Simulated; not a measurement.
# A breaking trace: H2, between Cu (111) faces with pyramids, part 6 of 6

When does the contact break, and what does it conduct before?

DFT PBE, plane waves, PAW; relaxation of a junction, electrodes held but for their tips (the session's first sound run).

So far, conductance of the junction (G₀): step 3 (the open system, displacement 0 Å) 0.719; step 5 (displacement 0.3 Å) 0.589; step 7 (displacement 0.6 Å) 0.424; step 9 (displacement 0.9 Å) 0.266; step 11 (displacement 1.3 Å) 0.128.

**14. Transmission, displacement 1.8 Å**

This step: DFT PBE, plane waves, PAW; transmission of a junction between electrodes.

The transmission is computed for this geometry in the same way.

Input file input.yaml:

```yaml
crystal:
  lattice:
    - [7.7003928471, 0.0, 0.0]
    - [3.8501964236, 6.6687358247, 0.0]
    - [0.0, 0.0, 24.4786238876]
  atoms:
    - { symbol: Cu, position: [0.722222222, 0.722222222, -2.0e-10] }
    - { symbol: Cu, position: [0.722222222, 0.055555556, -2.0e-10] }
    - { symbol: Cu, position: [0.722222222, 0.388888889, -2.0e-10] }
    - { symbol: Cu, position: [0.055555556, 0.722222222, -2.0e-10] }
    - { symbol: Cu, position: [0.0555555557, 0.0555555557, -2.0e-10] }
    - { symbol: Cu, position: [0.0555555557, 0.3888888887, -2.0e-10] }
    - { symbol: Cu, position: [0.388888889, 0.722222222, -2.0e-10] }
    - { symbol: Cu, position: [0.3888888887, 0.0555555557, -2.0e-10] }
    - { symbol: Cu, position: [0.388888889, 0.388888889, -2.0e-10] }
    - { symbol: Cu, position: [0.8333333333, 0.8333333333, 0.0856168018] }
    - { symbol: Cu, position: [0.833333333, 0.166666667, 0.0856168018] }
    - { symbol: Cu, position: [0.833333333, 0.5, 0.0856168018] }
    - { symbol: Cu, position: [0.166666667, 0.833333333, 0.0856168018] }
    - { symbol: Cu, position: [0.1666666667, 0.1666666667, 0.0856168018] }
    - { symbol: Cu, position: [0.166666667, 0.5, 0.0856168018] }
    - { symbol: Cu, position: [0.5, 0.833333333, 0.0856168018] }
    - { symbol: Cu, position: [0.5, 0.166666667, 0.0856168018] }
    - { symbol: Cu, position: [0.5, 0.5, 0.0856168018] }
    - { symbol: Cu, position: [0.9444444443, 0.9444444443, 0.1712336033] }
    - { symbol: Cu, position: [0.944444444, 0.277777778, 0.1712336033] }
    - { symbol: Cu, position: [0.9444444443, 0.6111111113, 0.1712336033] }
    - { symbol: Cu, position: [0.277777778, 0.944444444, 0.1712336033] }
    - { symbol: Cu, position: [0.277777778, 0.277777778, 0.1712336033] }
    - { symbol: Cu, position: [0.277777778, 0.611111111, 0.1712336033] }
    - { symbol: Cu, position: [0.6111111113, 0.9444444443, 0.1712336033] }
    - { symbol: Cu, position: [0.611111111, 0.277777778, 0.1712336033] }
    - { symbol: Cu, position: [0.611111111, 0.611111111, 0.1712336033] }
    - { symbol: Cu, position: [0.3913803195, 0.3913803195, 0.2519692313] }
    - { symbol: Cu, position: [0.7172393609, 0.3913803195, 0.2519692313] }
    - { symbol: Cu, position: [0.3913803195, 0.7172393609, 0.2519692313] }
    - { symbol: Cu, position: [0.5, 0.5, 0.3309661842] }
    - { symbol: H, position: [0.5, 0.5, 0.4415812994] }
    - { symbol: H, position: [0.5, 0.5, 0.4728018992] }
    - { symbol: Cu, position: [0.5, 0.5, 0.5834170144] }
    - { symbol: Cu, position: [0.6086196805, 0.6086196805, 0.6624139673] }
    - { symbol: Cu, position: [0.2827606391, 0.6086196805, 0.6624139673] }
    - { symbol: Cu, position: [0.6086196805, 0.2827606391, 0.6624139673] }
    - { symbol: Cu, position: [0.388888889, 0.388888889, 0.7431495953] }
    - { symbol: Cu, position: [0.388888889, 0.722222222, 0.7431495953] }
    - { symbol: Cu, position: [0.3888888887, 0.0555555557, 0.7431495953] }
    - { symbol: Cu, position: [0.722222222, 0.388888889, 0.7431495953] }
    - { symbol: Cu, position: [0.722222222, 0.722222222, 0.7431495953] }
    - { symbol: Cu, position: [0.722222222, 0.055555556, 0.7431495953] }
    - { symbol: Cu, position: [0.0555555557, 0.3888888887, 0.7431495953] }
    - { symbol: Cu, position: [0.055555556, 0.722222222, 0.7431495953] }
    - { symbol: Cu, position: [0.0555555557, 0.0555555557, 0.7431495953] }
    - { symbol: Cu, position: [0.5, 0.5, 0.8287663968] }
    - { symbol: Cu, position: [0.5, 0.833333333, 0.8287663968] }
    - { symbol: Cu, position: [0.5, 0.166666667, 0.8287663968] }
    - { symbol: Cu, position: [0.833333333, 0.5, 0.8287663968] }
    - { symbol: Cu, position: [0.8333333333, 0.8333333333, 0.8287663968] }
    - { symbol: Cu, position: [0.833333333, 0.166666667, 0.8287663968] }
    - { symbol: Cu, position: [0.166666667, 0.5, 0.8287663968] }
    - { symbol: Cu, position: [0.166666667, 0.833333333, 0.8287663968] }
    - { symbol: Cu, position: [0.1666666667, 0.1666666667, 0.8287663968] }
    - { symbol: Cu, position: [0.611111111, 0.611111111, 0.9143831988] }
    - { symbol: Cu, position: [0.6111111113, 0.9444444443, 0.9143831988] }
    - { symbol: Cu, position: [0.611111111, 0.277777778, 0.9143831988] }
    - { symbol: Cu, position: [0.9444444443, 0.6111111113, 0.9143831988] }
    - { symbol: Cu, position: [0.9444444443, 0.9444444443, 0.9143831988] }
    - { symbol: Cu, position: [0.944444444, 0.277777778, 0.9143831988] }
    - { symbol: Cu, position: [0.277777778, 0.611111111, 0.9143831988] }
    - { symbol: Cu, position: [0.277777778, 0.944444444, 0.9143831988] }
    - { symbol: Cu, position: [0.277777778, 0.277777778, 0.9143831988] }
kpoints:
  mp_grid: { grid: [4, 4, 1] }
scf:
  occupations: { method: fermi_dirac, width: 0.1 }
hamiltonian:
  xc: pbe
output:
  transmission:
    leads: [[55, 0]]
    e_range: [-0.42, 0.42]
    de: 0.035
    kmesh: [4, 4]
  write_potential: true
  write_density: true
  volumetric_format: npy
```

The run is started by

```
$ dft run input.yaml --threads 16 --pin off --max-ram 61440MiB --backend cuda --events-out ev --progress --plain --runs-dir out --max-vram 78GiB
```

Numbers of over 12 decimals in the logs are rounded to 6 here.

The program printed:

```text
[...]
Crystal: 64 atoms, lattice volume = 1257.023 Å³
Basis set: ecut = 420 eV, 24543 PW (Γ)
Bands: 708, of which v1, the nominal top of the filled ones, is band 590 counted from 1 (589 counted from 0)
Symmetry: 12 space group operations
[...]
k-points: 4 of 16
[...]
transmission: 124 of 124 steps passed
[...]
SCF converged after 11 iterations
[...]
--- Transmission ---
  basis      : 451 plane waves across, 31 finite elements along
  points     : 4, standing for a mesh of 4 x 4
  on the GPU : 4 of these points
[...]
filled         : 22.6 meV over the level at which it is neutral
    channels       : 7.312500e0 a spin
[...]
junction   : crystal 0 to crystal 0, -0.35 to 22.03 Å
    transmission   : 4.457208e-2 a spin
[...]
resistance     : 1.3470e-1 Ω µm² beyond half of each lead's own
```

Elapsed: 35 s, on 1 × NVIDIA GB200 with 16 threads of Arm Neoverse V2, shared host; peak memory 4.9 GiB; 3.9 min of CPU time.

Transmission, one spin against energy, zero at the Fermi level:

| energy (eV) | transmission, one spin |
| --- | --- |
| -0.420 | 0.0454 |
| -0.385 | 0.0488 |
| -0.350 | 0.0530 |
| -0.315 | 0.0582 |
| -0.280 | 0.0647 |
| -0.245 | 0.0736 |
| -0.210 | 0.0839 |
| -0.175 | 0.102 |
| -0.140 | 0.153 |
| -0.105 | 0.0629 |
| -0.070 | 0.0496 |
| -0.035 | 0.0469 |
| 0.000 | 0.0446 |
| 0.035 | 0.0467 |
| 0.070 | 0.0492 |
| 0.105 | 0.0515 |
| 0.140 | 0.0536 |
| 0.175 | 0.0561 |
| 0.210 | 0.0572 |
| 0.245 | 0.0597 |
| 0.280 | 0.0612 |
| 0.315 | 0.0638 |
| 0.350 | 0.0661 |
| 0.385 | 0.0681 |
| 0.420 | 0.0701 |

The conductance is 0.0489 G₀. The conductance is 0.38 times that of the last run that gave one. The lead's Hamiltonian steps by 35.1 meV, which the program calls too much for a lead. The largest term of the program's error estimate is 31 %, from band edges of the leads and from resonances.

**15. Side by side**

Times are for 1 × NVIDIA GB200 with 16 threads of Arm Neoverse V2, shared host. The runs compared:

| no. | displacement (Å) | conductance at 300 K (G₀) | time | memory (GiB) |
| --- | --- | --- | --- | --- |
| 1 | 0 | 0.7193 | 34 s | 5.0 |
| 2 | 0.3 | 0.5893 | 36 s | 4.9 |
| 3 | 0.6 | 0.4235 | 36 s | 5.0 |
| 4 | 0.9 | 0.2661 | 34 s | 4.8 |
| 5 | 1.3 | 0.1281 | 35 s | 4.9 |
| 6 | 1.8 | 0.04888 | 35 s | 4.9 |

The runs together. Transmission against energy, zero at the Fermi level:

| energy (eV) | 0 | 0.3 | 0.6 | 0.9 | 1.3 | 1.8 |
| --- | --- | --- | --- | --- | --- | --- |
| -0.420 | 0.677 | 0.574 | 0.422 | 0.265 | 0.124 | 0.0454 |
| -0.350 | 0.703 | 0.608 | 0.459 | 0.296 | 0.142 | 0.0530 |
| -0.315 | 0.721 | 0.631 | 0.484 | 0.317 | 0.155 | 0.0582 |
| -0.245 | 0.764 | 0.688 | 0.547 | 0.373 | 0.19 | 0.0736 |
| -0.175 | 0.783 | 0.726 | 0.613 | 0.450 | 0.249 | 0.102 |
| -0.105 | 0.771 | 0.750 | 0.602 | 0.378 | 0.173 | 0.0629 |
| -0.070 | 0.813 | 0.684 | 0.477 | 0.288 | 0.134 | 0.0496 |
| 0.000 | 0.747 | 0.656 | 0.373 | 0.224 | 0.114 | 0.0446 |
| 0.070 | 0.662 | 0.548 | 0.403 | 0.259 | 0.127 | 0.0492 |
| 0.105 | 0.654 | 0.548 | 0.409 | 0.266 | 0.132 | 0.0515 |
| 0.175 | 0.649 | 0.554 | 0.422 | 0.279 | 0.141 | 0.0561 |
| 0.245 | 0.647 | 0.559 | 0.431 | 0.289 | 0.148 | 0.0597 |
| 0.315 | 0.650 | 0.568 | 0.442 | 0.300 | 0.156 | 0.0638 |
| 0.350 | 0.655 | 0.574 | 0.449 | 0.306 | 0.161 | 0.0661 |
| 0.420 | 0.661 | 0.583 | 0.460 | 0.317 | 0.168 | 0.0701 |

**16. Summary of results**

```yaml
conductance_at_0_a: 0.719 G₀
conductance_at_0p3_a: 0.589 G₀
conductance_at_0p6_a: 0.424 G₀
conductance_at_0p9_a: 0.266 G₀
conductance_at_1p3_a: 0.128 G₀
conductance_at_1p8_a: 0.0489 G₀
largest_mean_force_between_two_steps_from_the_relaxed_energies: 0.48 nN
```

**Reading.** Along the trace the conductance goes from 0.719 G₀ to 0.0489 G₀. The mean force, from the relaxations' energies at zero smearing, peaks at 0.48 nN between 0.3 and 0.6 Å and falls to 0.18 nN by the last step, so the contact gives way after its peak and the current then tunnels. From the first step to the last, the distance that grows most is that between a tip atom and the bridge, from 1.73 to 2.71 Å. Only 10 atoms are free, and every relaxation keeps 12 symmetry operations or more, which bars some slips and sideways moves. On the relaxations' thin mesh such forces are good to some tenths of a nN. Each step is relaxed from the one before without thermal motion; a real trace also samples thermal rearrangements. Transport is coherent and elastic here: the atoms are frozen, so scattering by vibrations plays no part. The free region is short: held atoms still bear up to 0.4 eV/Å after a relaxation. In 6 runs the program finds the step of the lead's Hamiltonian too large, so longer leads may change the transmission. One term of the program's error estimate for a conductance, of a junction or of the perfect wire, reaches 60 % in this session.

[Logs are printed without paths, hosts, clocks, repeated set-up lines and the standing remarks that a program may print on its own settings, such as how far it seeks lower states.]

[Hosts, paths, dates, database ids (printed as entryN), source tags and the programs' standing remarks are cut or masked in the printed files.]
